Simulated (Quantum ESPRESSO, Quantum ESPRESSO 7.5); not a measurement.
# Complex bands of K2S (antifluorite type) under compression and tension

Wanted: energy, gap and decay constants of K2S (antifluorite type) over a range of lattice constants.

Calculated with Quantum ESPRESSO 7.5; plane-wave DFT, PBE, GBRV ultrasoft pseudopotentials.

The structure was built from a prototype and need not be the compound's stable phase.

## (1) The starting structure

The structure is cubic, space group Fm-3m (No. 225). The conventional cell has a = 7.003 Å, b = 7.003 Å, c = 7.003 Å, α = 90.00°, β = 90.00°, γ = 90.00°. Nearest to S lie 8 K at 3.03 Å. Nearest to K lie 4 S at 3.03 Å. Farther neighbours and most contacts between anions are not listed.

## (2) SCF with pw.x, a = 7.003 Å

pwcond needs a cell whose third axis lies along the current and stands perpendicular to the other two.

Input file a0.scf.in:

```
&control
  prefix = 'a0.scf'
  outdir = './out'
  pseudo_dir = './pseudo'
  calculation = 'scf'
  tprnfor = .true.
/
&system
  ibrav = 0
  nat = 6
  ntyp = 2
  ecutwfc = 40
  ecutrho = 200
  occupations = 'fixed'
  nbnd = 28
/
&electrons
  conv_thr = 1e-09
  mixing_beta = 0.6
  electron_maxstep = 120
/
ATOMIC_SPECIES
  S   32.0600  s_pbe_v1.4.uspp.F.UPF
  K   39.0983  k_pbe_v1.4.uspp.F.UPF
CELL_PARAMETERS angstrom
  4.95186878864939 0.00000000000000 0.00000000000000
  0.00000000000000 4.95186878864939 0.00000000000000
  0.00000000000000 0.00000000000000 7.00300000000000
ATOMIC_POSITIONS crystal
  S   0.000000000000 0.000000000000 0.000000000000
  K   0.500000000000 0.000000000000 0.250000000000
  K   0.000000000000 0.500000000000 0.250000000000
  S   0.500000000000 0.500000000000 0.500000000000
  K   0.500000000000 0.000000000000 0.750000000000
  K   0.000000000000 0.500000000000 0.750000000000
K_POINTS automatic
  6 6 4 0 0 0
```

Launch:

```
$ OMP_NUM_THREADS=1 mpirun -n 4 pw.x -nk 4 -in a0.scf.in > a0.scf.out
```

Output:

```text
Program PWSCF v.7.5 starts
[citation notice left out]

     Parallel version (MPI & OpenMP), running on       4 processor cores
     Number of MPI processes:                 4
     Threads/MPI process:                     1

     MPI processes distributed on     1 nodes
[...]
Current dimensions of program PWSCF are:
     Max number of different atomic species (ntypx) = 10
     Max number of k-points (npk) =  40000
     Max angular momentum in pseudopotentials (lmaxx) =  4
     Found identity + ( -0.5000 -0.5000 -0.5000) symmetry
     This is a supercell, fractional translations are disabled
     Message from routine setup:
     using ibrav=0 with symmetry is DISCOURAGED, use correct ibrav instead

     K-points division:     npool     =       4
     Subspace diagonalization in iterative solution of the eigenvalue problem:
     a serial algorithm will be used

     G-vector sticks info
     --------------------
     sticks:   dense  smooth     PW     G-vecs:    dense   smooth      PW
     Sum        1389    1109    333                55287    39569    6281

     Using Slab Decomposition

     bravais-lattice index     =            0
     lattice parameter (alat)  =       9.3577  a.u.
     unit-cell volume          =    1158.8280 (a.u.)^3
     number of atoms/cell      =            6
     number of atomic types    =            2
     number of electrons       =        48.00
     number of Kohn-Sham states=           28
     kinetic-energy cutoff     =      40.0000  Ry
     charge density cutoff     =     200.0000  Ry
     scf convergence threshold =      1.0E-09
     mixing beta               =       0.6000
     number of iterations used =            8  plain     mixing
     Exchange-correlation=  SLA  PW   PBX  PBC
                           (   1   4   3   4   0   0   0)

     celldm(1)=   9.357676  celldm(2)=   0.000000  celldm(3)=   0.000000
     celldm(4)=   0.000000  celldm(5)=   0.000000  celldm(6)=   0.000000

     crystal axes: (cart. coord. in units of alat)
               a(1) = (   1.000000   0.000000   0.000000 )
               a(2) = (   0.000000   1.000000   0.000000 )
               a(3) = (   0.000000   0.000000   1.414214 )

     reciprocal axes: (cart. coord. in units 2 pi/alat)
               b(1) = (  1.000000  0.000000  0.000000 )
               b(2) = (  0.000000  1.000000  0.000000 )
               b(3) = (  0.000000  0.000000  0.707107 )

     PseudoPot. # 1 for S  read from file:
     ./pseudo/s_pbe_v1.4.uspp.F.UPF
     Pseudo is Ultrasoft + core correction, Zval =  6.0
     Generated by new atomic code, or converted to UPF format
     Using radial grid of  907 points,  6 beta functions with:
                l(1) =   0
                l(2) =   0
                l(3) =   1
                l(4) =   1
                l(5) =   2
                l(6) =   2
     Q(r) pseudized with  8 coefficients,  rinner =    1.300   1.300   1.300
                                                       1.300   1.300

     PseudoPot. # 2 for K  read from file:
     ./pseudo/k_pbe_v1.4.uspp.F.UPF
     Pseudo is Ultrasoft + core correction, Zval =  9.0
     Generated by new atomic code, or converted to UPF format
     Using radial grid of  841 points,  6 beta functions with:
                l(1) =   0
                l(2) =   0
                l(3) =   1
                l(4) =   1
                l(5) =   2
                l(6) =   2
     Q(r) pseudized with  6 coefficients,  rinner =    1.500   1.500   1.500
                                                       1.500   1.500

     atomic species   valence    mass     pseudopotential
     S                 6.00    32.06000     S ( 1.00)
     K                 9.00    39.09830     K ( 1.00)

     16 Sym. Ops., with inversion, found

   Cartesian axes

     site n.     atom                  positions (alat units)
         1        S      tau(   1) = (   0.0000000   0.0000000   0.0000000  )
         2        K      tau(   2) = (   0.5000000   0.0000000   0.3535534  )
         3        K      tau(   3) = (   0.0000000   0.5000000   0.3535534  )
         4        S      tau(   4) = (   0.5000000   0.5000000   0.7071068  )
         5        K      tau(   5) = (   0.5000000   0.0000000   1.0606602  )
         6        K      tau(   6) = (   0.0000000   0.5000000   1.0606602  )

     number of k points=    30
                       cart. coord. in units 2pi/alat
        k(    1) = (   0.0000000   0.0000000   0.0000000), wk =   0.0138889
        k(    2) = (   0.0000000   0.0000000   0.1767767), wk =   0.0277778
        k(    3) = (   0.0000000   0.0000000  -0.3535534), wk =   0.0138889
        k(    4) = (   0.0000000   0.1666667   0.0000000), wk =   0.0555556
        k(    5) = (   0.0000000   0.1666667   0.1767767), wk =   0.1111111
        k(    6) = (   0.0000000   0.1666667  -0.3535534), wk =   0.0555556
        k(    7) = (   0.0000000   0.3333333   0.0000000), wk =   0.0555556
        k(    8) = (   0.0000000   0.3333333   0.1767767), wk =   0.1111111
        k(    9) = (   0.0000000   0.3333333  -0.3535534), wk =   0.0555556
        k(   10) = (   0.0000000  -0.5000000   0.0000000), wk =   0.0277778
[...]
k(   30) = (  -0.5000000  -0.5000000  -0.3535534), wk =   0.0138889

     Dense  grid:    55287 G-vectors     FFT dimensions: (  45,  45,  60)

     Smooth grid:    39569 G-vectors     FFT dimensions: (  40,  40,  54)

     Estimated max dynamical RAM per process >     104.14 MB

     Estimated total dynamical RAM >     376.06 MB

     Initial potential from superposition of free atoms

     starting charge      45.9863, renormalised to      48.0000
     Starting wfcs are   40 randomized atomic wfcs

     total cpu time spent up to now is        2.1 secs

     per-process dynamical memory:    58.9 Mb

     Self-consistent Calculation

     iteration #  1     ecut=    40.00 Ry     beta= 0.60
     Davidson diagonalization with overlap
     ethr =  1.00E-02,  avg # of iterations =  5.3

     total cpu time spent up to now is        3.7 secs

     total energy              =    -276.04279676 Ry
     estimated scf accuracy    <       1.13603150 Ry

     iteration #  2     ecut=    40.00 Ry     beta= 0.60
[...]
total energy              =    -276.48560451 Ry
     estimated scf accuracy    <       0.45886334 Ry

     iteration #  3     ecut=    40.00 Ry     beta= 0.60
[...]
total energy              =    -276.55875101 Ry
     estimated scf accuracy    <       0.02266872 Ry

     iteration #  4     ecut=    40.00 Ry     beta= 0.60
[...]
total energy              =    -276.58129696 Ry
     estimated scf accuracy    <       0.01131149 Ry

     iteration #  5     ecut=    40.00 Ry     beta= 0.60
[...]
total energy              =    -276.58555051 Ry
     estimated scf accuracy    <       0.00250600 Ry

     iteration #  6     ecut=    40.00 Ry     beta= 0.60
[...]
total energy              =    -276.58556154 Ry
     estimated scf accuracy    <       0.00074891 Ry

     iteration #  7     ecut=    40.00 Ry     beta= 0.60
[...]
total energy              =    -276.58582164 Ry
     estimated scf accuracy    <       0.00000905 Ry

     iteration #  8     ecut=    40.00 Ry     beta= 0.60
[...]
total energy              =    -276.58588014 Ry
     estimated scf accuracy    <       0.00000243 Ry

     iteration #  9     ecut=    40.00 Ry     beta= 0.60
[...]
total energy              =    -276.58588020 Ry
     estimated scf accuracy    <       0.00000464 Ry

     iteration # 10     ecut=    40.00 Ry     beta= 0.60
[...]
total energy              =    -276.58588143 Ry
     estimated scf accuracy    <       0.00000047 Ry

     iteration # 11     ecut=    40.00 Ry     beta= 0.60
[...]
total energy              =    -276.58588146 Ry
     estimated scf accuracy    <       0.00000018 Ry

     iteration # 12     ecut=    40.00 Ry     beta= 0.60
[...]
c_bands:  2 eigenvalues not converged
[...]
total energy              =    -276.58588150 Ry
     estimated scf accuracy    <       0.00000004 Ry

     iteration # 13     ecut=    40.00 Ry     beta= 0.60
[...]
total energy              =    -276.58588150 Ry
     estimated scf accuracy    <       0.00000003 Ry

     iteration # 14     ecut=    40.00 Ry     beta= 0.60
[...]
End of self-consistent calculation

          k = 0.0000 0.0000 0.0000 (  4911 PWs)   bands (ev):

   -25.1147 -25.0583 -25.0062 -24.9571  -9.1612  -8.8716  -8.8716  -8.7585
    -8.7585  -8.7585  -8.3884  -8.3884  -8.3884  -8.3249  -8.3249  -8.2722
    -5.9254  -5.4738   2.9226   3.4683   3.4683   3.4683   3.8633   3.8633
     6.6784   7.3810   9.3024   9.4407

          k = 0.0000 0.0000 0.1768 (  4959 PWs)   bands (ev):

   -25.1065 -25.0666 -24.9991 -24.9644  -9.0621  -8.8558  -8.8558  -8.7762
    -8.7762  -8.6917  -8.5219  -8.3792  -8.3792  -8.3474  -8.3342  -8.3342
    -5.8402  -5.5254   2.9445   3.3081   3.5286   3.5286   3.8084   3.8084
     7.1566   7.6496   9.2439   9.4411

          k = 0.0000 0.0000-0.3536 (  4954 PWs)   bands (ev):

   -25.0867 -25.0867 -24.9818 -24.9818  -8.8165  -8.8165  -8.8165  -8.8165
    -8.8088  -8.8088  -8.5218  -8.5218  -8.3566  -8.3566  -8.3566  -8.3566
    -5.6670  -5.6669   3.0644   3.0645   3.6712   3.6712   3.6712   3.6712
     7.9763   7.9764   9.1190   9.1195

          k = 0.0000 0.1667 0.0000 (  4959 PWs)   bands (ev):

   -25.1073 -25.0514 -25.0133 -24.9638  -9.1413  -8.8554  -8.8405  -8.7761
    -8.7411  -8.7316  -8.4667  -8.4220  -8.3801  -8.3646  -8.3551  -8.2797
    -5.8486  -5.4713   3.0425   3.3490   3.5007   3.5186   3.7501   3.8442
     7.1038   7.4813   9.3347   9.5576

          k = 0.0000 0.1667 0.1768 (  4960 PWs)   bands (ev):

   -25.0992 -25.0596 -25.0061 -24.9711  -9.0491  -8.8347  -8.8252  -8.7649
    -8.7483  -8.7047  -8.5255  -8.4294  -8.4125  -8.3778  -8.3649  -8.3548
    -5.7779  -5.5144   3.0494   3.2702   3.5417   3.5540   3.7204   3.7973
     7.4918   7.7478   9.9069  10.2479

          k = 0.0000 0.1667-0.3536 (  4974 PWs)   bands (ev):

   -25.0795 -25.0795 -24.9886 -24.9886  -8.8450  -8.8450  -8.7871  -8.7871
    -8.7534  -8.7534  -8.5334  -8.5334  -8.4067  -8.4067  -8.3889  -8.3889
    -5.6330  -5.6329   3.1194   3.1195   3.6350   3.6350   3.6788   3.6788
     8.1165   8.1165   9.2846   9.2846

[...]
highest occupied, lowest unoccupied level (ev):     3.8635    6.6784

!    total energy              =    -276.58588150 Ry
     estimated scf accuracy    <          7.3E-10 Ry

     The total energy is the sum of the following terms:
     one-electron contribution =     -95.65401803 Ry
     hartree contribution      =      62.75375398 Ry
     xc contribution           =     -53.63254969 Ry
     ewald contribution        =    -190.05306776 Ry

     convergence has been achieved in  14 iterations

     Forces acting on atoms (cartesian axes, Ry/au):

     atom    1 type  1   force =     0.00000000    0.00000000    0.00000000
     atom    2 type  2   force =     0.00000000    0.00000000   -0.00000649
     atom    3 type  2   force =     0.00000000    0.00000000   -0.00000649
     atom    4 type  1   force =     0.00000000    0.00000000    0.00000000
     atom    5 type  2   force =     0.00000000    0.00000000    0.00000649
     atom    6 type  2   force =     0.00000000    0.00000000    0.00000649

     Total force =     0.000013     Total SCF correction =     0.000016
     SCF correction compared to forces is large: reduce conv_thr to get better values

[...]
=------------------------------------------------------------------------------=
   JOB DONE.
=------------------------------------------------------------------------------=
```

It took 31 s on 4 MPI ranks of Intel Xeon Platinum 8488C (Sapphire Rapids), shared host; peak memory 0.56 GiB; 2.1 min of CPU time.

Read from the output:

- free energy: -3763.1426 eV
- valence top, on the run's zero: 3.863 eV
- conduction bottom, on the run's zero: 6.678 eV
- gap by band count: 2.815 eV

[end of part 1 of 4]

[Logs are printed without paths, hosts, clocks, repeated set-up lines and the standing remarks that a program may print on its own settings, such as how far it seeks lower states.]

[Hosts, paths, dates, database ids (printed as entryN), source tags and the programs' standing remarks are cut or masked in the printed files.]

[Maps of the electrostatic potential energy from the unnamed code leave out the sawtooth potential of an applied field or a dipole correction, so their vacuum need not be flat; planar profiles and work functions include it.]
